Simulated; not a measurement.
# Ionisation potential and electron affinity of ZrS2 (1T monolayer), part 2 of 2

Aim: where the band edges of ZrS2 (1T monolayer) lie below the vacuum, level by level.

Density functionals and G0W0, plane waves, PAW, Coulomb interaction cut off across the vacuum. Known limits of the many-body steps: not at the basis limit; coarse mesh for a sheet; no spin-orbit coupling.

So far. Step 5 (PBE0, 6×6×1 mesh): The gap stands +1.61 eV against LDA. Step 6 (G0W0@LDA, 152 bands, 6×6×1 mesh): The gap on the mesh goes from 0.98 eV to 2.03 eV, a correction of +1.05 eV. Between the two edge states, bare exchange in place of the xc potential would open the gap by 6.81 eV, and correlation takes back 5.77 eV.

### 7. G0W0@LDA, 409 bands, 6×6×1 mesh

Level of this step: G0W0 on LDA, plane waves, PAW.

Bands and screening cutoff are moved together, since each hides the error of the other.

input.yaml

```yaml
crystal:
  lattice:
    - [3.6110148621, 0.0, 0.0]
    - [-1.8055074311, 3.127230604, 0.0]
    - [0.0, 0.0, 28.9]
  atoms:
    - { symbol: Zr, position: [0.0, 0.0, 0.5] }
    - { symbol: S, position: [0.3333333333, 0.6666666667, 0.5497185751] }
    - { symbol: S, position: [0.6666666667, 0.3333333333, 0.4502814249] }
  periodic: [true, true, false]
kpoints:
  mp_grid: { grid: [6, 6, 1] }
hamiltonian:
  xc: lda
scf:
  occupations: { method: fixed }
gw:
  n_empty_bands: 397
  ecut_chi: 66.0
  qp_bands: [v2, c2]
  qp_kpoints: band_edges
  screening: { model: contour_deformation }
```

The run is started by

```bash
dft run input.yaml --threads 3 --pin off --max-ram 92160MiB --backend cuda --events-out ev --progress --plain --runs-dir out --devices 1 --max-vram 13GiB
```

Numbers of over 12 decimals in the logs are rounded to 6 here.

The log of the run:

```text
GPUs: using 1 of 1 available (devices: 1).
[...]
GPU FFT provider: cuFFT
GPU libraries: cuBLAS 13.8.2, cuFFT 12.4.0, cuSOLVER 12.3.4
Crystal: 3 atoms, lattice volume = 326.353 Å³
Basis set: ecut = 420 eV, 6301 PW (Γ)
Bands: 16, of which v1, the nominal top of the filled ones, is band 12 counted from 1 (11 counted from 0)
Symmetry: 12 space group operations
[...]
k-points: 7 of 36
[...]
1    14     -4.1394   -11.0067    -4.8537   -16.8204  0.6948    -3.1150    -3.1795  root
[...]
5    11     -8.4146   -17.9519     2.4710   -15.1923  0.6700    -8.7070    -8.7031  root
     5    12     -7.6898   -17.8886     2.4043   -15.1508  0.6828    -8.0295    -8.0232  root
     5    13     -4.7112   -10.4539    -4.3546   -15.6925  0.7041    -3.7766    -3.8272  root
     5    14     -3.4618   -10.5844    -5.2677   -16.8270  0.6826    -2.4269    -2.4870  root
[key lines of the parts left out:]
SCF converged after 8 iterations
Free energy (F): -5821.115101 eV
Fermi energy:    -6.502166 eV
```

Run time: 21 s. Hardware: 1 × NVIDIA H100 80GB HBM3 (shared by 6 runs) with 3 threads of AMD EPYC 7R13 (Zen 3), shared host; peak memory 1.7 GiB; 22 s of CPU time.

Numbers from this step:

```
bands summed                                 : 409
plane waves in the screening matrix          : 417
G0W0 gap on the mesh                         : 2.079 eV
k of the valence top                         : 0, 0, 0
k of the conduction bottom                   : 0, -0.5, 0
starting gap on the mesh                     : 0.9784 eV
least direct G0W0 gap on the computed points : 2.808 eV
```

Against the run with 6×6×1 mesh, 140 empty bands, screening to 33 eV, the gap moves by +0.05 eV.

### 8. G0W0@LDA, 866 bands, 6×6×1 mesh

input.yaml, as its differences from that of step 7:

```diff
@@ -16,5 +16,6 @@
   occupations: { method: fixed }
+  convergence: { dr2_threshold: 1.0e-10 }
 gw:
-  n_empty_bands: 397
-  ecut_chi: 66.0
+  n_empty_bands: 854
+  ecut_chi: 110.0
   qp_bands: [v2, c2]
```

The log of the run:

```text
GPUs: using 1 of 1 available (devices: 1).
[...]
GPU FFT provider: cuFFT
GPU libraries: cuBLAS 13.8.2, cuFFT 12.4.0, cuSOLVER 12.3.4
Crystal: 3 atoms, lattice volume = 326.353 Å³
Basis set: ecut = 420 eV, 6301 PW (Γ)
Bands: 16, of which v1, the nominal top of the filled ones, is band 12 counted from 1 (11 counted from 0)
Symmetry: 12 space group operations
[...]
k-points: 7 of 36
[...]
1    14     -4.1395   -11.0068    -5.0178   -16.8204  0.6910    -3.3018    -3.3436  root
[...]
5    11     -8.4146   -17.9519     2.2921   -15.1923  0.6658    -8.8924    -8.8820  root
     5    12     -7.6898   -17.8886     2.2179   -15.1508  0.6784    -8.2262    -8.2097  root
     5    13     -4.7113   -10.4540    -4.5056   -15.6925  0.7008    -3.9469    -3.9783  root
     5    14     -3.4618   -10.5844    -5.4274   -16.8270  0.6782    -2.6106    -2.6467  root
[key lines of the parts left out:]
SCF converged after 9 iterations
Free energy (F): -5821.115101 eV
Fermi energy:    -6.502182 eV
```

Run time: 43 s. Hardware: 1 × NVIDIA H100 80GB HBM3 (shared by 6 runs) with 3 threads; peak memory 2.7 GiB; 66 s of CPU time.

This step gave:

* bands summed: 866
* plane waves in the screening matrix: 823
* G0W0 gap on the mesh: 2.172 eV
* k of the valence top: 0, 0, 0
* k of the conduction bottom: 0, -0.5, 0
* starting gap on the mesh: 0.9784 eV
* least direct G0W0 gap on the computed points: 2.894 eV

Against the run with 6×6×1 mesh, 397 empty bands, screening to 66 eV, the gap moves by +0.09 eV.

### 9. G0W0@LDA, 1582 bands, 6×6×1 mesh

input.yaml, as its differences from that of step 8:

```diff
@@ -16,6 +16,5 @@
   occupations: { method: fixed }
-  convergence: { dr2_threshold: 1.0e-10 }
 gw:
-  n_empty_bands: 854
-  ecut_chi: 110.0
+  n_empty_bands: 1570
+  ecut_chi: 165.0
   qp_bands: [v2, c2]
```

The log of the run:

```text
GPUs: using 1 of 1 available (devices: 1).
[...]
GPU FFT provider: cuFFT
GPU libraries: cuBLAS 13.8.2, cuFFT 12.4.0, cuSOLVER 12.3.4
Crystal: 3 atoms, lattice volume = 326.353 Å³
Basis set: ecut = 420 eV, 6301 PW (Γ)
Bands: 16, of which v1, the nominal top of the filled ones, is band 12 counted from 1 (11 counted from 0)
Symmetry: 12 space group operations
[...]
k-points: 7 of 36
[...]
1    14     -4.1394   -11.0067    -5.1207   -16.8204  0.6893    -3.4158    -3.4465  root
[...]
5    11     -8.4146   -17.9519     2.1810   -15.1923  0.6645    -9.0098    -8.9931  root
     5    12     -7.6898   -17.8886     2.1023   -15.1508  0.6772    -8.3512    -8.3253  root
     5    13     -4.7112   -10.4539    -4.6019   -15.6925  0.6995    -4.0521    -4.0746  root
     5    14     -3.4618   -10.5844    -5.5297   -16.8270  0.6766    -2.7223    -2.7489  root
[key lines of the parts left out:]
SCF converged after 8 iterations
Free energy (F): -5821.115101 eV
Fermi energy:    -6.502166 eV
```

Run time: 1.8 min. Hardware: 1 × NVIDIA H100 80GB HBM3 (shared by 6 runs) with 3 threads; peak memory 5.4 GiB; 3.1 min of CPU time.

Numbers from this step:

- bands summed: 1582
- plane waves in the screening matrix: 1561
- G0W0 gap on the mesh: 2.226 eV
- k of the valence top: 0, 0, 0
- k of the conduction bottom: 0, -0.5, 0
- starting gap on the mesh: 0.9784 eV
- least direct G0W0 gap on the computed points: 2.949 eV

Against the run with 6×6×1 mesh, 854 empty bands, screening to 110 eV, the gap moves by +0.05 eV.

### 10. Edges on one scale

Energies in eV below the vacuum level of the top face. Times are wall times on 1 × NVIDIA H100 80GB HBM3 (shared by 6 runs) with 3 threads of AMD EPYC 7R13 (Zen 3), shared host, good to a factor of about two.

```tsv
level	mesh	ionisation potential	electron affinity	difference	time
LDA	6×6×1	6.50	5.52	0.98	11 s
r2SCAN	9×9×1	6.67	5.24	1.43	12 s
HSE06	6×6×1	6.98	5.08	1.90	22 s
PBE0	6×6×1	7.33	4.74	2.58	18 s
G0W0@LDA, 152 bands	6×6×1	6.42	4.39	2.03	11 s
G0W0@LDA, 409 bands	6×6×1	6.74	4.66	2.08	21 s
G0W0@LDA, 866 bands	6×6×1	6.98	4.80	2.17	43 s
G0W0@LDA, 1582 bands	6×6×1	7.12	4.89	2.23	1.8 min
```

### 11. Outcome

| Quantity | Value |
| --- | --- |
| LDA | IP 6.50 eV, EA 5.52 eV |
| r2SCAN | IP 6.67 eV, EA 5.24 eV |
| HSE06 | IP 6.98 eV, EA 5.08 eV |
| PBE0 | IP 7.33 eV, EA 4.74 eV |
| G0W0@LDA, 1582 bands (short of the band limit) | IP 7.12 eV, EA 4.89 eV |
| estimated G0W0 limit | IP 7.29 eV, EA 5.00 eV |
| known limits | not at the basis limit; coarse mesh for a sheet; no spin-orbit coupling |

**Reading.** From 152 to 1582 bands the ionisation potential grows by +0.70 eV while the gap changes by +0.20 eV. A line in one over the bands estimates limits of 7.29 eV and 5.00 eV; the pair below gives 7.19 eV for the first, so the estimate is still climbing and is likely low. Against LDA, G0W0 at that limit moves the valence edge by −0.79 eV and the conduction edge by +0.52 eV. Absolute G0W0 levels, the valence edge above all, usually converge more slowly with bands than the gap, and all values hold for this one mesh. The mesh in the plane is coarse for a sheet; gap and any exciton binding can still move on denser ones. The many-body steps are scalar-relativistic: spin-orbit coupling is not in them.

[Paths, hosts, dates, memory and timing lines, banners, echoed tables and standing remarks are left out of the program output.]

[Logs are printed without paths, hosts, clocks, repeated set-up lines and the standing remarks that a program may print on its own settings, such as how far it seeks lower states.]

[Runs of the session that timed out or met a known fault of the program may be left out.]

[Cells called generated may have been cut or substituted from an entry of the Crystallography Open Database or the Materials Project.]

[Hosts, paths, dates, database ids (printed as entryN), source tags and the programs' standing remarks are cut or masked in the printed files.]
